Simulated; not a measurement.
# Fe(100) / 2 layers LiH / Fe(100) under bias

Wanted: I(V), the biased transmission and the potential profile of Fe(100) / 2 layers LiH / Fe(100).

Main program and level: unnamed code; plane-wave DFT, PBE+D3(BJ), PAW files, collinear spin; relaxation of a short slab with its lowest layers held; PAW set soft_1, in the first sound run; inputs show where later runs differ.

## 1. The starting structure

The cell holds 12 atoms: 8 Fe, 2 H and 2 Li. Cell: a = 2.866 Å, b = 2.866 Å, c = 29.238 Å, α = 90.0°, β = 90.0°, γ = 90.0°. It derives from LiH and Fe. Vacuum lies along c.

## 2. Relaxing the junction's middle

The distances at the junction aren't known in advance. A short slab of four layers a side finds them cheaply; its lowest layers are held. D3(BJ) dispersion is added in case the barrier binds weakly; it also acts between the metal's atoms, where it tends to overbind.

input.yaml reads:

```yaml
crystal:
  lattice:
    - [2.8665, 0.0, 0.0]
    - [0.0, 2.8665, 0.0]
    - [0.0, 0.0, 29.2381450853]
  atoms:
    - { symbol: Fe, position: [0.5, 0.5, 0.2052113765], spin: 3.0 }
    - { symbol: Fe, position: [0.0, 0.0, 0.2542312441], spin: 3.0 }
    - { symbol: Fe, position: [0.5, 0.5, 0.3032511117], spin: 3.0 }
    - { symbol: Fe, position: [0.0, 0.0, 0.3522709792], spin: 3.0 }
    - { symbol: H, position: [0.0, 0.0, 0.4135344727] }
    - { symbol: Li, position: [0.5, 0.5, 0.4135344727] }
    - { symbol: H, position: [0.5, 0.5, 0.4838598391] }
    - { symbol: Li, position: [0.0, 0.0, 0.4838598391] }
    - { symbol: Fe, position: [0.5, 0.5, 0.5451233325], spin: 3.0 }
    - { symbol: Fe, position: [0.0, 0.0, 0.5941432001], spin: 3.0 }
    - { symbol: Fe, position: [0.5, 0.5, 0.6431630676], spin: 3.0 }
    - { symbol: Fe, position: [0.0, 0.0, 0.6921829352], spin: 3.0 }
magnetization:
  spin_polarized: true
kpoints:
  mp_grid: { grid: [9, 9, 1] }
hamiltonian:
  xc: pbe
  dispersion: d3bj
  pseudopotentials: { kind: paw, paw: { folder: soft_1 } }
scf:
  occupations: { method: fermi_dirac, width: 0.1 }
relax:
  f_tol: 0.03
  max_steps: 80
  constraints: [{ sites: [0, 1] }]
output:
  write_potential: true
  write_density: true
  volumetric_format: npy
```

Launch:

```sh
dft run input.yaml --threads 4 --pin off --max-ram 15360MiB --backend cpu --events-out ev --progress --plain --runs-dir out
```

Numbers of over 12 decimals in the logs are rounded to 6 here.

The log of the run:

```text
Warning: crystal.symmetry: narrowed to the stabiliser of the relax constraints — unitary ops 16 → 8; lowered at sites 0, 1, 10, 11 (the operations that carried what is held of a site onto what its image site leaves free; the constrained walk keeps no symmetry that its constraints do not admit)
Engine: dft, aarch64-unknown-linux-gnu
Pseudopotentials: kind: paw
Pseudopotential: Fe, paw, valence charge 16, recommended cutoff 420 eV (normal), soft_1/Fe.paw
Pseudopotential: H, paw, valence charge 1, recommended cutoff 420 eV (normal), soft_1/H.paw
Pseudopotential: Li, paw, valence charge 3, recommended cutoff 420 eV (normal), soft_1/Li.paw
Functional definition: PBE
  parameter kappa = 0.804
  parameter beta = 0.066725
  exchange = pbe_x(kappa = kappa, mu = beta*pi^2/3)
  correlation = pbe_c(beta = beta)
Crystal: 12 atoms, lattice volume = 240.245 Å³
Basis set: ecut = 420 eV, 4693 PW (Γ), exchange–correlation on 40×40×400 points (8 copies of the dense FFT grid, shifted against one another)
Bands: 96, of which v1, the nominal top of the filled ones, is band 68 counted from 1 (67 counted from 0)
Symmetry: 8 space group operations
k-points: 15 of 81
Non-local potential: Fe, projectors of the file, l = 0: 3, l = 1: 2, l = 2: 3, l = 3: 1
Non-local potential: H, projectors of the file, l = 0: 2, l = 1: 1
Non-local potential: Li, projectors of the file, l = 0: 3, l = 1: 2, l = 2: 1
PAW form: soft (Blöchl's): semilocal exchange-correlation on the pseudo side does not see the compensation charge
PAW one-centre angular grid: Fe, 590 points (default); XC on 64 Gauss nodes
PAW one-centre angular grid: H, 110 points (default); XC on 64 Gauss nodes
PAW one-centre angular grid: Li, 110 points (default); XC on 96 Gauss nodes
Initial density: superposition of atomic densities (neutral atoms: chi_scale 0, normalization atom)
Starting moments: Σ|m| = 24 μB on 8 of 12 sites
Initial wavefunctions: pseudopotential atomic-orbital guess
Functional: x = pbe(κ = 0.804, μ = 0.219515), c = pbe(β = 0.066725)
SCF iter   1: F=—  HF=-36284.967383 eV  |F-HF|=—  |Δ(HF+E_count)|=         —  Δρ=4.21e-2 (↑2.40e-2 ↓4.21e-2)  dr2=4.59e1  dr2_m=8.32e-1  M=22.281 μB ∫|m|=22.828 μB  β_m=0.30  ethr=3.10e-3  ⟨swp⟩=9.9  Hψ=13893  notcnv=0  defer=85
Mixer restart at iter 1: flushing history
preconditioner: auto → LDOS  [metal: Δε(μ)=0.018 eV  Ē_g=6.800 eV  σ=0.100 eV  W_gap=0.05  n_scr=66 (ndim 8)  ℏωp=19.8 eV  f_vac=0.404  D(μ)=10.31/eV (n_scr^D=92)]
spin=Collinear: LDOS preconditioning applied to the charge; magnetization (m = ρ↑ − ρ↓) channel mixes plain (no charge-response kernel on spin).
SCF iter   2: F=—  HF=-36282.788841 eV  |F-HF|=—  |Δ(HF+E_count)|=    2.18e0  Δρ=2.48e-2 (↑1.19e-2 ↓2.48e-2)  dr2=1.64e1  dr2_m=4.50e-1  M=22.324 μB ∫|m|=22.991 μB  β_m=0.40  ethr=3.10e-3  ⟨swp⟩=2.3  Hψ=4732  notcnv=0  defer=253
SCF iter   3: F=—  HF=-36284.856630 eV  |F-HF|=—  |Δ(HF+E_count)|=    2.07e0  Δρ=9.50e-3 (↑7.97e-3 ↓9.50e-3)  dr2=1.86e0  dr2_m=5.70e-2  M=21.913 μB ∫|m|=22.740 μB  β_m=0.40  ethr=3.10e-3  ⟨swp⟩=2.6  Hψ=4084  notcnv=0  defer=246
SCF iter   4: F=—  HF=-36285.268157 eV  |F-HF|=—  |Δ(HF+E_count)|=   4.12e-1  Δρ=4.87e-3 (↑4.87e-3 ↓4.19e-3)  dr2=5.14e-1  dr2_m=2.22e-2  M=21.743 μB ∫|m|=22.643 μB  β_m=0.64  ethr=1.37e-3  ⟨swp⟩=2.3  Hψ=3730  notcnv=0  defer=234
SCF iter   5: F=—  HF=-36285.529841 eV  |F-HF|=—  |Δ(HF+E_count)|=   2.62e-1  Δρ=2.36e-3 (↑2.36e-3 ↓2.18e-3)  dr2=4.04e-2  dr2_m=8.18e-3  M=21.485 μB ∫|m|=22.477 μB  β_m=0.73  ethr=3.78e-4  ⟨swp⟩=2.0  Hψ=4089  notcnv=0  defer=246
SCF iter   6: F=—  HF=-36285.548740 eV  |F-HF|=—  |Δ(HF+E_count)|=         —  Δρ=2.40e-3 (↑2.40e-3 ↓2.19e-3)  dr2=8.67e-3  dr2_m=9.32e-3  M=21.310 μB ∫|m|=22.310 μB  β_m=0.73  ethr=2.97e-5  ⟨swp⟩=2.1  Hψ=4711  notcnv=0  defer=245
SCF iter   7: F=—  HF=-36285.546251 eV  |F-HF|=—  |Δ(HF+E_count)|=   2.49e-3  Δρ=1.14e-3 (↑1.14e-3 ↓5.72e-4)  dr2=9.39e-3  dr2_m=1.10e-3  M=21.299 μB ∫|m|=22.292 μB  β_m=0.86  ethr=6.38e-6  ⟨swp⟩=2.1  Hψ=4852  notcnv=0  defer=245
SCF iter   8: F=—  HF=-36285.547863 eV  |F-HF|=—  |Δ(HF+E_count)|=   1.61e-3  Δρ=8.42e-4 (↑8.42e-4 ↓4.67e-4)  dr2=3.04e-3  dr2_m=3.32e-4  M=21.310 μB ∫|m|=22.289 μB  β_m=0.68  ethr=6.38e-6  ⟨swp⟩=2.0  Hψ=4422  notcnv=0  defer=245
SCF iter   9: F=—  HF=-36285.547058 eV  |F-HF|=—  |Δ(HF+E_count)|=   8.05e-4  Δρ=1.98e-4 (↑1.98e-4 ↓1.14e-4)  dr2=1.12e-4  dr2_m=3.34e-5  M=21.310 μB ∫|m|=22.288 μB  β_m=0.65  ethr=2.24e-6  ⟨swp⟩=2.0  Hψ=4244  notcnv=0  defer=245
SCF iter  10: F=—  HF=-36285.547060 eV  |F-HF|=—  |Δ(HF+E_count)|=   1.58e-6  Δρ=8.32e-5 (↑8.32e-5 ↓6.90e-5)  dr2=2.92e-5  dr2_m=6.12e-6  M=21.308 μB ∫|m|=22.285 μB  β_m=0.63  ethr=8.23e-8  ⟨swp⟩=3.0  Hψ=5091  notcnv=0  defer=244
SCF iter  11: F=—  HF=-36285.547060 eV  |F-HF|=—  |Δ(HF+E_count)|=   2.53e-7  Δρ=5.17e-5 (↑5.17e-5 ↓2.87e-5)  dr2=8.71e-6  dr2_m=1.55e-6  M=21.308 μB ∫|m|=22.284 μB  β_m=0.58  ethr=2.15e-8  ⟨swp⟩=2.1  Hψ=4471  notcnv=0  defer=244
SCF iter  12: F=-36285.547055 eV  HF=-36285.547058 eV  |F-HF|=3.17e-6  |Δ(HF+E_count)|=   1.33e-6  Δρ=1.85e-5 (↑1.12e-5 ↓1.85e-5)  dr2=3.52e-6  dr2_m=1.66e-7  M=21.308 μB ∫|m|=22.284 μB  ethr=6.40e-9  ⟨swp⟩=9.0  Hψ=20348  notcnv=0
WARN: dispersion: an atom stands within reach of a switch of its C6 between two reference coordination numbers of its element: through that C6 alone, e_disp changes by 0.025 eV or more while the distances to its neighbours run over a stretch of 0.05 Å that contains this geometry (sites counted from 0 in the run's list of atoms or, in a supercell that it derives, in that cell's: here a list of 12) — site 0 (Fe): coordination number 5.413 (about 4.92 to 5.90 with every neighbour 0.05 Å farther or nearer), switch near 5.393 between the references 9.138 (weight 0.77) and 1.648 (weight 0.23), e_disp changing by some 0.15 eV; [rest of the remark cut]
SCF 1 converged in 12 iterations: F = -36285.547055 eV  dr2 = 3.52e-6
  greatest PAW one-centre occupation: 1.001 electrons in one spin orbital (limit 2), on the Fe atom at site 0 (counted from 0), in its partial waves of l = 1
relax step   1: F+E_penalty+E_count = -36285.54705524 eV  Δ(F+E_penalty+E_count) = +0.000e0 eV  max|allowed force component| = 4.638e0 eV/Å  Δτ_max = 0.0000 Å  (12 SCF iters, dr2 threshold 2.25e-5 eV, accepted)
Initial density: handed on by an earlier stage of this run
Starting moments: Σ|m| = 24 μB on 8 of 12 sites; this step starts from the density that it was given
Initial wavefunctions: those handed on with the density
iter 1 solved again at ethr=6.71e-4 eV; its pass at ethr=3.10e-3 eV (dr2=9.12e-1 eV) is discarded
[...]
preconditioner: auto → LDOS  [metal: Δε(μ)=0.067 eV  Ē_g=6.492 eV  σ=0.100 eV  W_gap=0.16  n_scr=16 (ndim 8)  ℏωp=19.8 eV  f_vac=0.445  D(μ)=8.40/eV (n_scr^D=66)]
spin=Collinear: LDOS preconditioning applied to the charge; magnetization (m = ρ↑ − ρ↓) channel mixes plain (no charge-response kernel on spin).
SCF iter   2: F=—  HF=-36286.048259 eV  |F-HF|=—  |Δ(HF+E_count)|=   3.33e-6  Δρ=2.98e-5 (↑2.98e-5 ↓2.43e-5)  dr2=4.85e-6  dr2_m=1.41e-6  M=16.189 μB ∫|m|=17.285 μB  β_m=0.56  ethr=3.36e-9  ⟨swp⟩=2.0  Hψ=4782  notcnv=0  defer=273
SCF iter   3: F=—  HF=-36286.048260 eV  |F-HF|=—  |Δ(HF+E_count)|=   5.86e-7  Δρ=2.19e-5 (↑2.19e-5 ↓1.77e-5)  dr2=7.70e-7  dr2_m=7.09e-7  M=16.189 μB ∫|m|=17.285 μB  β_m=0.59  ethr=3.36e-9  ⟨swp⟩=2.0  Hψ=4227  notcnv=0  defer=273
SCF iter   4: F=—  HF=-36286.048260 eV  |F-HF|=—  |Δ(HF+E_count)|=   4.71e-8  Δρ=8.54e-6 (↑8.54e-6 ↓6.30e-6)  dr2=1.63e-7  dr2_m=9.49e-8  M=16.189 μB ∫|m|=17.285 μB  β_m=0.66  ethr=5.66e-10  ⟨swp⟩=2.2  Hψ=4801  notcnv=0  defer=273
SCF iter   5: F=—  HF=-36286.048260 eV  |F-HF|=—  |Δ(HF+E_count)|=   1.03e-8  Δρ=6.08e-6 (↑6.08e-6 ↓5.16e-6)  dr2=1.89e-7  dr2_m=4.57e-8  M=16.189 μB ∫|m|=17.285 μB  β_m=0.66  ethr=1.20e-10  ⟨swp⟩=3.0  Hψ=5568  notcnv=0  defer=273
SCF iter   6: F=—  HF=-36286.048260 eV  |F-HF|=—  |Δ(HF+E_count)|=   1.65e-8  Δρ=4.23e-6 (↑4.23e-6 ↓1.96e-6)  dr2=4.65e-8  dr2_m=1.13e-8  M=16.189 μB ∫|m|=17.285 μB  β_m=0.57  ethr=1.20e-10  ⟨swp⟩=2.0  Hψ=4668  notcnv=0  defer=273
SCF iter   7: F=—  HF=-36286.048260 eV  |F-HF|=—  |Δ(HF+E_count)|=   1.64e-8  Δρ=1.82e-6 (↑1.82e-6 ↓1.69e-6)  dr2=1.85e-7  dr2_m=7.67e-10  M=16.189 μB ∫|m|=17.285 μB  β_m=0.66  ethr=3.42e-11  ⟨swp⟩=2.0  Hψ=4820  notcnv=0  defer=273
SCF iter   8: F=-36286.048260 eV  HF=-36286.048260 eV  |F-HF|=2.72e-8  |Δ(HF+E_count)|=  9.90e-10  Δρ=8.64e-7 (↑5.54e-7 ↓8.64e-7)  dr2=2.75e-8  dr2_m=2.04e-10  M=16.189 μB ∫|m|=17.285 μB  ethr=3.42e-11  ⟨swp⟩=7.3  Hψ=15684  notcnv=0
WARN: dispersion: an atom stands within reach of a switch of its C6 between two reference coordination numbers of its element: through that C6 alone, e_disp changes by 0.025 eV or more while the distances to its neighbours run over a stretch of 0.05 Å that contains this geometry (sites counted from 0 in the run's list of atoms or, in a supercell that it derives, in that cell's: here a list of 12) — site 0 (Fe): coordination number 5.336 (about 4.85 to 5.82 with every neighbour 0.05 Å farther or nearer), switch near 5.393 between the references 1.648 (weight 0.97) and 9.138 (weight 0.03), e_disp changing by some 0.16 eV; [rest of the remark cut]
SCF 21 converged in 8 iterations: F = -36286.048260 eV  dr2 = 2.75e-8
relax step  21: F+E_penalty+E_count = -36286.04825993 eV  Δ(F+E_penalty+E_count) = -1.655e-5 eV  max|allowed force component| = 1.220e-2 eV/Å  Δτ_max = 0.0004 Å  (8 SCF iters, accepted)
NSCF: frozen V_eff on 15 k-points
the band table was solved once a step of the walk had ended and its energy, with any forces and stress, was formed, with the checks that follow a solve (14919 applications of the Hamiltonian). They found nothing against the state; the energy, forces and stress were not computed again (output.eigenvalues in the input reference)
WARN: The output density's exchange-correlation potential varies sharply where the density is thin. Do not read a vacuum level from v_tot or v_xc, or from such a field of the output density. On a cell that repeats whose density bears no net charge and no dipole along the vacuum's axis use v_es (v_loc + v_h of the components); under efield.dipole_correction with no amplitude use v_es + v_field, which holds any externa [...]
an SCF from antiferromagnetic starting moments (-3.04, -3.00, -3.00, -3.00, 0.00, 0.00, 0.00, 0.00, 3.00, 3.00, 3.00, 3.04 Bohr magnetons, atom by atom) was not made, so that it is not known whether that order lies lower: the deck asks for what bars it, or types moments that do (magnetization.spin_polarized, in the input reference, names some of the keys), or the run goes by scf.lower_state_search: light, the default, which as a rule tries one only behind a close that has lost an order of both signs, or on which an open d or half-filled 4f shell of a PAW file has lost a moment that was set nearer to Hund's than to what is left; [rest of the remark cut]
SCF converged after 8 iterations
Magnetization: 16.1892 μB (76.0946 up, 59.9054 down)
Absolute magnetization: 17.3129 μB (∫|ρ↑−ρ↓|, with the PAW one-centre terms)
Spin contamination: 0.5109 ħ² per cell (⟨S²⟩ above its minimum at these occupations)
Per-site moments (μB) at R_I (Å): [(2.975301, 1.024016), (2.449876, 1.024016), (2.102109, 0.967987), (0.505360, 0.668959), (-0.00738006, 0.668959), (-0.00695987, 0.778997), (-0.00731082, 0.669206), (-0.00704014, 0.779429), (0.508325, 0.669206), (2.092797, 0.968211), (2.443435, 1.025781), (2.979660, 1.025781)]
Free energy (F): -36286.048260 eV
Harris-Foulkes:  -36286.048260 eV  (|F-HF|=2.72e-8)
Internal energy: -36285.758882 eV  (E = F + TS)
E sigma→0 (E₀):  -36285.903571 eV
Entropy (-TS):   -0.289378 eV (-24.115 meV/atom)
Fermi energy:    5.500896 eV
--- Per-component energies (eV) ---
  E_band       = -3526.903734
  E_kinetic    = 2700.320964
  E_local      = -227712.610571  (includes V_loc(G=0)·N_el)
  E_nonlocal   = 2283.452799
  E_hartree    = 111512.238174
  E_xc         = -916.773040
  E_vxc        = -1177.539217  (∫ρ·V_xc dr)
  E_paw        = -11108.327237  (= ΣΔE_a)
  E_vpaw       = -2645.000815  (= ΣTr[D̂ρ^β])
  E_aug_tail   = -0.009571  (compensation charges beyond the density's cutoff)
  E_ewald      = 86959.198504
  E_disp       = -3.248903  (pairwise vdW)
  E_smearing   = -0.289378  (= −TS)
  E_closure    = 0.000000  (closes the sum)
  Σ components = -36286.048260   (vs F -36286.048260, Δ=0.00e0)
--- Forces (eV/Å), atoms counted from 1 ---
  atom   1  Fe     0.00000000     0.00000000    -0.24158039
  atom   2  Fe     0.00000000     0.00000000     0.23864811
  atom   3  Fe     0.00000000     0.00000000     0.00799106
  atom   4  Fe    -0.00000000     0.00000000    -0.00504717
  atom   5  H      0.00000000     0.00000000     0.00177348
  atom   6  Li    -0.00000000     0.00000000     0.00002548
  atom   7  H      0.00000000     0.00000000    -0.00019272
  atom   8  Li    -0.00000000     0.00000000     0.00024611
  atom   9  Fe     0.00000000     0.00000000    -0.01220238
  atom  10  Fe    -0.00000000     0.00000000     0.00164581
  atom  11  Fe    -0.00000000     0.00000000     0.00907343
  atom  12  Fe     0.00000000     0.00000000    -0.00035182
  max |Σ_I F_I| component: 2.90e-5 eV/Å
--- Band table (eV; the first three rows and the last of 30) ---
  k-point 0 ↑: bands = [... 64 lower, 4.1809, 4.1809, 4.1911, 4.1911, 4.3961, 4.4012, 4.5535, 4.5988, ... 24 higher]
  k-point 1 ↑: bands = [... 64 lower, 4.1120, 4.1212, 4.3501, 4.3629, 4.3645, 4.3730, 4.5499, 4.5967, ... 24 higher]
  k-point 2 ↑: bands = [... 64 lower, 4.0577, 4.0683, 4.2554, 4.2619, 4.5167, 4.5308, 4.6241, 4.6254, ... 24 higher]
  k-point 14 ↓: bands = [... 64 lower, 6.7685, 6.7795, 6.8527, 6.8656, 6.8689, 6.8946, 7.0943, 7.1701, ... 24 higher]
--- Relaxed structure (21 steps of the walk, 16 accepted, 0 SCFs on fresh bases) ---
  F+E_penalty+E_count = -36286.04825993 eV   max|allowed force component| = 1.220e-2 eV/Å
  atoms:
    - { symbol: Fe, position: [0.5, 0.5, 0.205211] }
    - { symbol: Fe, position: [0.0, 0.0, 0.254231] }
    - { symbol: Fe, position: [0.5, 0.5, 0.305512] }
    - { symbol: Fe, position: [0, 0.0, 0.345956] }
    - { symbol: H, position: [0, 0.0, 0.401422] }
    - { symbol: Li, position: [0.5, 0.5, 0.400039] }
    - { symbol: H, position: [0.5, 0.5, 0.464628] }
    - { symbol: Li, position: [0, 0.0, 0.466047] }
    - { symbol: Fe, position: [0.5, 0.5, 0.520115] }
    - { symbol: Fe, position: [0, 0.0, 0.560595] }
    - { symbol: Fe, position: [0.5, 0.5, 0.611349] }
    - { symbol: Fe, position: [0, 0.0, 0.660622] }
```

It took 15 min on 4 threads of Arm Neoverse V1, shared host; peak memory 2.1 GiB.

The steps of the relaxation:

| step | energy less that of the first step (eV) | largest force component (eV/Å) |
| --- | --- | --- |
| 1 | 0.0000 | 4.6383 |
| 2 | -0.0186 | 1.2588 |
| 3 | -0.1198 | 1.0749 |
| 4 | -0.2480 | 0.6382 |
| 5 | -0.1506 | 0.2573 |
| 6 | -0.1416 | 0.2420 |
| 7 | -0.1950 | 6.6988 |
| 8 | -0.2583 | 0.6201 |
| 9 | -0.2787 | 0.4178 |
| 10 | -0.2853 | 0.8755 |
| 11 | -0.2884 | 0.1313 |
| 12 | -0.2893 | 0.0780 |
| 13 | -0.3599 | 0.8887 |
| 14 | -0.4608 | 0.5492 |
| 15 | -0.4992 | 0.1370 |
| 16 | -0.2466 | 1.3246 |
| 17 | -0.4928 | 2.2408 |
| 18 | -0.5005 | 0.3246 |
| 19 | -0.5010 | 0.1640 |
| 20 | -0.5012 | 0.0532 |
| 21 | -0.5012 | 0.0122 |

Relaxation steps 5, 6, 7, 16, 17 were tried and not accepted.

The atoms that moved most (Å):

```csv
atom,dx,dy,dz,length
Fe10,0.000,0.000,-0.981,0.981
Fe11,0.000,0.000,-0.930,0.930
Fe12,0.000,0.000,-0.923,0.923
Fe9,0.000,0.000,-0.731,0.731
H7,0.000,0.000,-0.562,0.562
Li8,0.000,0.000,-0.521,0.521
Li6,0.000,0.000,-0.395,0.395
H5,0.000,0.000,-0.354,0.354
```

Final coordinates:

```cif
data_structure
_symmetry_space_group_name_H-M 'P 1'
_symmetry_Int_Tables_number 1
_cell_length_a 2.8665
_cell_length_b 2.8665
_cell_length_c 29.2381
_cell_angle_alpha 90.000
_cell_angle_beta 90.000
_cell_angle_gamma 90.000
_cell_volume 240.24
loop_
_atom_site_label
_atom_site_type_symbol
_atom_site_fract_x
_atom_site_fract_y
_atom_site_fract_z
_atom_site_occupancy
Fe1 Fe 0.50000 0.50000 0.20521 1
Fe2 Fe 0.00000 0.00000 0.25423 1
Fe3 Fe 0.50000 0.50000 0.30551 1
Fe4 Fe 0.00000 0.00000 0.34596 1
H5 H 0.00000 0.00000 0.40142 1
Li6 Li 0.50000 0.50000 0.40004 1
H7 H 0.50000 0.50000 0.46463 1
Li8 Li 0.00000 0.00000 0.46605 1
Fe9 Fe 0.50000 0.50000 0.52011 1
Fe10 Fe 0.00000 0.00000 0.56060 1
Fe11 Fe 0.50000 0.50000 0.61135 1
Fe12 Fe 0.00000 0.00000 0.66062 1
```

This step gave:

```yaml
free_energy: -36286.0483 eV
energy_at_zero_smearing: -36285.9036 eV
fermi_energy: 5.501 eV
magnetization: 16.19 μB
absolute_magnetization: 17.31 μB
```

The largest force component on a free atom ends at 0.012 eV/Å, under the tolerance of 0.03, after 21 steps.

(Part 1 of 3 ends here.)

[Logs are printed without paths, hosts, clocks, repeated set-up lines and the standing remarks that a program may print on its own settings, such as how far it seeks lower states.]

[Hosts, paths, dates, database ids (printed as entryN), source tags and the programs' standing remarks are cut or masked in the printed files.]
